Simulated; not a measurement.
# Bi monolayer under uniaxial strain along the armchair direction, normal to a, with the width clamped, part 2 of 3

Wanted: the shifts of the zone-centre modes of Bi monolayer with strain.

DFT PBE, scalar-relativistic, plane waves, PAW; PAW set soft_1.

So far: Set-up; Relaxation.

### Step 3. Tight relaxation

Phonons need small forces and stress, so the relaxation is finished with tight tolerances on 9×9×1 k points.

File input.yaml:

```yaml
crystal:
  lattice:
    - [4.3410600945, 0.0, 0.0]
    - [-2.1705300472, 3.7594683212, 0.0]
    - [0.0, 0.0, 27.26]
  atoms:
    - { symbol: Bi, position: [0.3333333333, 0.6666666667, 0.3984963514] }
    - { symbol: Bi, position: [0.6666666667, 0.3333333333, 0.3351793639] }
  periodic: [true, true, false]
kpoints:
  mp_grid: { grid: [9, 9, 1] }
hamiltonian:
  xc: pbe
  pseudopotentials: { kind: paw, paw: { folder: soft_1 } }
scf:
  occupations: { method: fixed }
output:
  forces: true
  stress: true
  eigenvalues: true
  write_density: true
  write_potential: true
  elf: true
  volumetric_format: npy
relax:
  adjacent_minimum: "off"
  f_tol: 0.001
  max_steps: 60
  cell: { stress_2d_tol: 0.002 }
```

Launch:

```sh
> dft run input.yaml --threads 4 --pin off --max-ram 16384MiB --backend cpu --events-out ev --progress --plain --runs-dir out
```

Numbers of over 12 decimals in the logs are rounded to 6 here.

Output:

```text
[...]
Crystal: 2 atoms, lattice volume = 444.885 Å³
Basis set: ecut = 420 eV, 8761 PW (Γ), exchange–correlation on 60×60×384 points (8 copies of the dense FFT grid, shifted against one another)
Bands: 19, of which v1, the nominal top of the filled ones, is band 15 counted from 1 (14 counted from 0)
Symmetry: 12 space group operations
[...]
k-points: 12 of 81
[...]
° read free of the cell's end (the report's vacuum.weakly_bound_levels)
--- Relaxed structure (1 steps of the walk, 1 accepted, 1 SCFs on fresh bases) ---
[...]
cell:  # Å, volume = 444.8853 Å³
    - [4.341060, -2.8867518444403807e-11, 0.0]
    - [-2.170530, 3.759468, 0.0]
    - [0.0, 0.0, 27.26]
  atoms:
    - { symbol: Bi, position: [0.333333, 0.666667, 0.3984963514] }
    - { symbol: Bi, position: [0.666667, 0.333333, 0.3351793639] }
[key lines of the parts left out:]
SCF converged after 7 iterations
Free energy (F): -24798.248951 eV
Fermi energy:    -4.167505 eV
P = ½ c Tr σ = 0.0001 N/m
```

Wall time 4.8 s (4 threads of Arm Neoverse V2, shared host); peak memory 0.69 GiB.

Little changed from the start: no atom moved by 0.005 Å and no cell edge by 0.1 %.

ELF in the ac plane at fractional y = 0.333, with atoms of Bi within 0.2 Å of it. It is the smooth field of the valence electrons, not physical close to the nuclei.

Ten even steps from '_' (0.00) to '@' (0.63), each cell a mean:
```
____________________________
____________________________
____________________________
____________________________
____________________________
____________________________
____________________________
____________________________
____________________________
____________________________
____________________________
____________________________
::------::..______________..
**##%%##**==::..______..::==
**************++========++**
**++====******++------==****
++::....==##%%##**++++##%%%%
::______..==##@@@@@@@@@@##++
____________..::::----::..__
____________________________
____________________________
____________________________
____________________________
____________________________
```
Columns run along a (4.3 Å), rows up along c (27.3 Å). Atoms in or near the plane, at fractional coordinates: Bi at (0.67, 0.34).

Valence density in the ac plane at fractional y = 0.333, with atoms of Bi within 0.2 Å of it. It is the smooth field of the valence electrons, not physical close to the nuclei.

Ten steps, logarithmic in the rise over the least value, from '0' (0.0 e/Å³) to '9' (5.1 e/Å³), each cell a mean:
```
00000000000000
00000000000000
00000000000000
00000000000000
00000000000000
00000000000000
00000000000000
00000000000000
00000000000000
00000000000000
00000000000000
00000000000000
00000000000000
12222110000011
33333323333322
32222357999864
21011346888753
00000001111110
00000000000000
00000000000000
00000000000000
00000000000000
00000000000000
00000000000000
```
Columns run along a (4.3 Å), rows up along c (27.3 Å). Atoms in or near the plane, at fractional coordinates: Bi at (0.67, 0.34).

Electrostatic potential energy in the ac plane at fractional y = 0.333, with atoms of Bi within 0.2 Å of it. With pseudopotentials it is smooth inside the atoms' cores, unlike the true potential.

Ten even steps from '_' (-18 eV) to '@' (0 eV), each cell a mean:
```
@@@@@@@@@@@@@@@@@@@@@@@@@@@@
@@@@@@@@@@@@@@@@@@@@@@@@@@@@
@@@@@@@@@@@@@@@@@@@@@@@@@@@@
@@@@@@@@@@@@@@@@@@@@@@@@@@@@
@@@@@@@@@@@@@@@@@@@@@@@@@@@@
@@@@@@@@@@@@@@@@@@@@@@@@@@@@
@@@@@@@@@@@@@@@@@@@@@@@@@@@@
@@@@@@@@@@@@@@@@@@@@@@@@@@@@
@@@@@@@@@@@@@@@@@@@@@@@@@@@@
@@@@@@@@@@@@@@@@@@@@@@@@@@@@
@@@@@@@@@@@@@@@@@@@@@@@@@@@@
@@@@@@@@@@@@@@@@@@@@@@@@@@@@
@@@@@@@@@@@@@@@@@@@@@@@@@@@@
%%%%%%%%%%@@@@@@@@@@@@@@@@@@
##**++**####%%####**####%%%%
##%%%%%%%%**::__________..==
%%@@@@@@%%##==....____..--**
@@@@@@@@@@@@@@@@@@%%@@@@@@@@
@@@@@@@@@@@@@@@@@@@@@@@@@@@@
@@@@@@@@@@@@@@@@@@@@@@@@@@@@
@@@@@@@@@@@@@@@@@@@@@@@@@@@@
@@@@@@@@@@@@@@@@@@@@@@@@@@@@
@@@@@@@@@@@@@@@@@@@@@@@@@@@@
@@@@@@@@@@@@@@@@@@@@@@@@@@@@
```
Columns run along a (4.3 Å; values clipped at the 3rd and 97th percentile), rows up along c (27.3 Å). Atoms in or near the plane, at fractional coordinates: Bi at (0.67, 0.34).

The largest force component left is 0.064 meV/Å, within the tolerances set.

### Step 4. Modes at rest

Phonons follow from the second derivative of the energy, found here by linear response.

The modes at rest are the reference of the series.

input.yaml, the sections that differ from step 3:

```yaml
output:
  eigenvalues: true
phonons:
  method: dfpt
# crystal, kpoints, hamiltonian, scf: as in step 3
# relax: removed
```

Output:

```text
Warning: crystal.symmetry: narrowed to the stabiliser of the run's FFT grids — unitary ops 12 → 6. A phonons.method: dfpt run fills in the rows of the dynamical matrix that it does not solve by its symmetry operations, which is exact only for operations that map its FFT grids onto themselves: filled in by any other, the frequencies could depend on the order in which like atoms are typed, or, by more than the grids' own error, on where the crystal sits among the grids' points. Excluded: 6 operations. The run can therefore solve more perturbations, solve them on more k-points, or both, and cost more. [rest of the remark cut]
[...]
Crystal: 2 atoms, lattice volume = 444.885 Å³
Basis set: ecut = 420 eV, 8761 PW (Γ), exchange–correlation on 60×60×384 points (8 copies of the dense FFT grid, shifted against one another)
Bands: 19, of which v1, the nominal top of the filled ones, is band 15 counted from 1 (14 counted from 0)
Symmetry: 12 space group operations
k-points: 25 of 81 (irreducible under 2 space group operations, time reversal used)
[...]
SCF iter   9: F=-24798.248951 eV  HF=-24798.248951 eV  |F-HF|=1.46e-11  |Δ(HF+E_count)|=  1.02e-10  Δρ=4.12e-8  dr2=8.28e-12  ethr=1.00e-12  ⟨swp⟩=8.0  Hψ=2578  notcnv=0
SCF 1 converged in 9 iterations: F = -24798.248951 eV  dr2 = 8.28e-12
[...]
DFPT response loops at Γ: preconditioner auto → none (the input reference at scf.mixing.eps_inf says where Resta's filter doesn't serve); β = 0.50; Broyden in place of MSR1
SCF converged after 9 iterations
Free energy (F): -24798.248951 eV
[...]
Internal energy: -24798.248951 eV  (E = F + TS)
E sigma→0 (E₀):  -24798.248951 eV
Fermi energy:    -4.167504 eV
[...]
--- Band table (eV; the first three rows and the last of 25) ---
  k-point 0: bands = [... 11 lower, -12.6009, -4.9380, -4.1675, -4.1675, -3.5962, -1.6112, -1.6112, -0.3816]
  k-point 1: bands = [... 11 lower, -12.6444, -5.2636, -4.9094, -4.4186, -2.7809, -1.9496, -1.3995, -0.2304]
  k-point 2: bands = [... 11 lower, -12.8151, -6.3535, -4.9617, -4.9045, -3.1306, -1.4440 (-1.4439°), -1.0881, 0.0841]
  k-point 24: bands = [... 11 lower, -13.3955, -6.6972, -6.6645, -5.2821, -2.1066, -2.0914, -1.0345, 1.0007]
  ° read free of the cell's end (the report's vacuum.weakly_bound_levels)
--- Phonons (Γ-DFPT): 4 representative perturbations + reference, on 25 of 81 k-points (Σ response iterations 16) ---
  ASR residual: 1.079e-4 → 0.000e0 eV/Å²; symmetrization residual: 2.275e-5 eV/Å²
  The last average, over the group as it would stand without the narrowing to the FFT grids, took up to 8.882e-16 eV/Å² of the zone centre's force constants
  ASR residual per site (eV/Å²): 1.08e-4 1.08e-4
  Γ frequencies (cm⁻¹): 0.00 0.00 0.00 111.75 111.75 139.65
  non-analytic LO–TO correction: not included (Born effective charges unavailable; polar crystals: no LO–TO splitting at Γ)
```

Elapsed: 25 s, on 4 threads; peak memory 1.2 GiB; 94 s of CPU time.

The column dr2 measures how far the density is from self-consistency, as an energy; F and HF (Harris–Foulkes) agree once it is small.

Numbers from this step:

```yaml
sum_rule_residual_before_enforcement: 1.08e-4 eV/Å²
point_group: -3m
highest_optical_mode_at_the_zone_centre_no_lo_to_term: 139.7 cm⁻¹
lowest_optical_zone_centre_mode: 111.8 cm⁻¹
```

Patterns of degenerate modes are one choice out of their space. Modes at Γ:

```
mode  frequency (cm⁻¹)  symmetry
   1               0.0  acoustic
   2               0.0  acoustic
   3               0.0  acoustic
   4             111.8        Eg
   5             111.8        Eg
   6             139.7       A1g
```

Displacements in mode 5 (111.8 cm⁻¹), the largest set to 1:
```
Bi1  0.00 -1.00  0.00
Bi2  0.00  1.00  0.00
```

Displacements in mode 6 (139.7 cm⁻¹), the largest set to 1:
```
Bi1  0.00  0.00  1.00
Bi2  0.00  0.00 -1.00
```

Before it was imposed, the acoustic sum rule was missed by 1.1e-4 eV/Å². Small misses are needed for a sound result but don't prove that mesh and cutoff are converged. The lowest optical mode is real, 112 cm⁻¹.

### Step 5. A member of the series: uniaxial strain of +5 % along the armchair direction, normal to a, with the width clamped

The cell takes a uniaxial strain of +5 % along the armchair direction, normal to a, with the width clamped. The cell is held, and the atoms relax in it.

File input.yaml:

```yaml
crystal:
  lattice:
    - [4.3410600945, 0.0, 0.0]
    - [-2.1705300472, 3.9474417372, 0.0]
    - [0.0, 0.0, 27.26]
  atoms:
    - { symbol: Bi, position: [0.3351131383, 0.6702262767, 0.3978598254] }
    - { symbol: Bi, position: [0.6648868617, 0.3297737233, 0.3358158899] }
  periodic: [true, true, false]
kpoints:
  mp_grid: { grid: [9, 9, 1] }
hamiltonian:
  xc: pbe
  pseudopotentials: { kind: paw, paw: { folder: soft_1 } }
scf:
  occupations: { method: gaussian, width: 0.02 }
output:
  forces: true
  stress: true
  eigenvalues: true
relax:
  adjacent_minimum: "off"
  f_tol: 0.001
  max_steps: 60
```

Output:

```text
[...]
--- Relaxed structure (4 steps of the walk, 3 accepted, 0 SCFs on fresh bases) ---
  F+E_penalty+E_count = -24798.21993854 eV   max|allowed force component| = 4.745e-4 eV/Å
  cell:  # Å, volume = 467.1296 Å³
    - [4.3410600945, -2.749287470931448e-11, 0.0]
    - [-2.170530047225, 3.947442, 0.0]
    - [0.0, 0.0, 27.26]
  atoms:
    - { symbol: Bi, position: [0.335488, 0.670976, 0.397702] }
    - { symbol: Bi, position: [0.664512, 0.329024, 0.335973] }
[key lines of the parts left out:]
SCF converged after 4 iterations
Free energy (F): -24798.219939 eV
Fermi energy:    -4.064135 eV
P = ½ c Tr σ = -0.6752 N/m
```

Elapsed: 12 s, on 4 threads; peak memory 0.76 GiB.

Step by step:

```
step  energy less that of the first step (eV)  largest force component (eV/Å)
   1                                   0.0000                          0.0589
   2                                   0.0003                          0.0930
   3                                  -0.0003                          0.0043
   4                                  -0.0003                          0.0005
```

Relaxation step 2 was tried and not accepted.

Forces are held to the 4 operations that the run works with; a distortion that breaks them can't arise in this run.

Final coordinates:

```cif
data_structure
_symmetry_space_group_name_H-M 'P 1'
_symmetry_Int_Tables_number 1
_cell_length_a 4.3411
_cell_length_b 4.5048
_cell_length_c 27.2600
_cell_angle_alpha 90.000
_cell_angle_beta 90.000
_cell_angle_gamma 118.805
_cell_volume 467.13
loop_
_atom_site_label
_atom_site_type_symbol
_atom_site_fract_x
_atom_site_fract_y
_atom_site_fract_z
_atom_site_occupancy
Bi1 Bi 0.33549 0.67098 0.39770 1
Bi2 Bi 0.66451 0.32902 0.33597 1
```

Numbers from this step:

| Property | Result |
| --- | --- |
| gap on the k-mesh | 0.3672 eV |
| area per atom | 8.568 Å² |

The largest force component left is 0.47 meV/Å.

### Step 6. Modes of this member: uniaxial strain of +5 % along the armchair direction, normal to a, with the width clamped

The zone-centre modes follow for uniaxial strain of +5 % along the armchair direction, normal to a, with the width clamped.

input.yaml, the sections that differ from step 5:

```yaml
crystal:
  lattice:
    - [4.3410600945, 0.0, 0.0]
    - [-2.1705300472, 3.9474417372, 0.0]
    - [0.0, 0.0, 27.26]
  atoms:
    - { symbol: Bi, position: [0.3354881979, 0.6709763958, 0.3977024188] }
    - { symbol: Bi, position: [0.6645118021, 0.3290236042, 0.3359732965] }
  periodic: [true, true, false]
scf:
  occupations: { method: fixed }
output:
  eigenvalues: true
phonons:
  method: dfpt
# kpoints, hamiltonian: as in step 5
# relax: removed
```

Output:

```text
[...]
Crystal: 2 atoms, lattice volume = 467.130 Å³
Basis set: ecut = 420 eV, 9185 PW (Γ), exchange–correlation on 64×64×384 points (8 copies of the dense FFT grid, shifted against one another)
Bands: 19, of which v1, the nominal top of the filled ones, is band 15 counted from 1 (14 counted from 0)
Symmetry: 4 space group operations
k-points: 25 of 81 (irreducible under 2 space group operations, time reversal used)
[...]
SCF iter   9: F=-24798.219939 eV  HF=-24798.219939 eV  |F-HF|=6.55e-11  |Δ(HF+E_count)|=  4.66e-10  Δρ=6.86e-8  dr2=2.19e-11  ethr=1.00e-12  ⟨swp⟩=21.7  Hψ=4988  notcnv=0
SCF 1 converged in 9 iterations: F = -24798.219939 eV  dr2 = 2.19e-11
[...]
SCF converged after 9 iterations
Free energy (F): -24798.219939 eV
[...]
Internal energy: -24798.219939 eV  (E = F + TS)
E sigma→0 (E₀):  -24798.219939 eV
Fermi energy:    -4.247737 eV
[...]
--- Band table (eV; the first three rows and the last of 25) ---
  k-point 0: bands = [... 11 lower, -12.6102, -4.8031, -4.5632, -4.2477, -3.8805, -1.8827 (-1.8827°), -1.7366, -0.3809]
  k-point 1: bands = [... 11 lower, -12.6739, -5.5149, -4.7907, -4.4550, -2.9987, -2.2263, -1.5332, -0.2505]
  k-point 2: bands = [... 11 lower, -12.8890, -6.4350, -4.9262, -4.8653, -3.0447, -1.7720, -1.1821, 0.0452]
  k-point 24: bands = [... 11 lower, -13.4670, -6.7152, -6.6409, -5.2194, -2.1501, -2.1127, -1.4610, 0.9596]
  ° read free of the cell's end (the report's vacuum.weakly_bound_levels)
[...]
ASR residual: 1.054e-4 → 0.000e0 eV/Å²; symmetrization residual: 2.121e-5 eV/Å²
[...]
ASR residual per site (eV/Å²): 1.05e-4 1.05e-4
  Γ frequencies (cm⁻¹): 0.00 0.00 0.00 107.08 109.96 135.46
[...]
```

Run time: 31 s. Hardware: 4 threads; peak memory 1.3 GiB; 1.9 min of CPU time.

Numbers from this step:

- sum-rule residual before enforcement: 1.05e-4 eV/Å²
- point group: 2/m
- highest optical mode at the zone centre (no LO-TO term): 135.5 cm⁻¹
- lowest optical zone-centre mode: 107.1 cm⁻¹

Patterns of degenerate modes are one choice out of their space. Modes at Γ:

```
mode  frequency (cm⁻¹)  symmetry
   1               0.0  acoustic
   2               0.0  acoustic
   3               0.0  acoustic
   4             107.1        Ag
   5             110.0        Bg
   6             135.5        Ag
```

The lowest optical mode is real, 107 cm⁻¹, and the highest lies at 135.5 cm⁻¹.

For the highest optical mode at the zone centre (no LO-TO term), step 4 gave 140 cm⁻¹; this run, with strain 5 %, gives 135 cm⁻¹ (-3 %).

### Step 7. A member of the series: uniaxial strain of -3 % along the armchair direction, normal to a, with the width clamped

The cell takes a uniaxial strain of -3 % along the armchair direction, normal to a, with the width clamped. The cell is held, and the atoms relax in it.

input.yaml, the sections that differ from step 6:

```yaml
crystal:
  lattice:
    - [4.3410600945, 0.0, 0.0]
    - [-2.1705300472, 3.6466842716, 0.0]
    - [0.0, 0.0, 27.26]
  atoms:
    - { symbol: Bi, position: [0.3322596995, 0.664519399, 0.398815283] }
    - { symbol: Bi, position: [0.6677403005, 0.335480601, 0.3348604323] }
  periodic: [true, true, false]
scf:
  occupations: { method: gaussian, width: 0.02 }
output:
  forces: true
  stress: true
  eigenvalues: true
relax:
  adjacent_minimum: "off"
  f_tol: 0.001
  max_steps: 60
# kpoints, hamiltonian: as in step 6
# phonons: removed
```

Output:

```text
[...]
Crystal: 2 atoms, lattice volume = 431.539 Å³
Basis set: ecut = 420 eV, 8429 PW (Γ), exchange–correlation on 60×60×384 points (8 copies of the dense FFT grid, shifted against one another)
Bands: 19, of which v1, the nominal top of the filled ones, is band 15 counted from 1 (14 counted from 0)
Symmetry: 4 space group operations
[...]
--- Relaxed structure (4 steps of the walk, 3 accepted, 0 SCFs on fresh bases) ---
  F+E_penalty+E_count = -24798.23712815 eV   max|allowed force component| = 1.350e-4 eV/Å
  cell:  # Å, volume = 431.5388 Å³
    - [4.3410600945, -2.976032829284169e-11, 0.0]
    - [-2.170530047225, 3.646684, 0.0]
    - [0.0, 0.0, 27.26]
  atoms:
    - { symbol: Bi, position: [0.331674, 0.663349, 0.398975] }
    - { symbol: Bi, position: [0.668326, 0.336651, 0.334701] }
[key lines of the parts left out:]
SCF converged after 4 iterations
Free energy (F): -24798.237128 eV
Fermi energy:    -3.657376 eV
P = ½ c Tr σ = 0.4983 N/m
```

Elapsed: 11 s, on 4 threads; peak memory 0.72 GiB.

(Part 2 of 3 ends here.)

[Logs are printed without paths, hosts, clocks, repeated set-up lines and the standing remarks that a program may print on its own settings, such as how far it seeks lower states.]

[Hosts, paths, dates, database ids (printed as entryN), source tags and the programs' standing remarks are cut or masked in the printed files.]
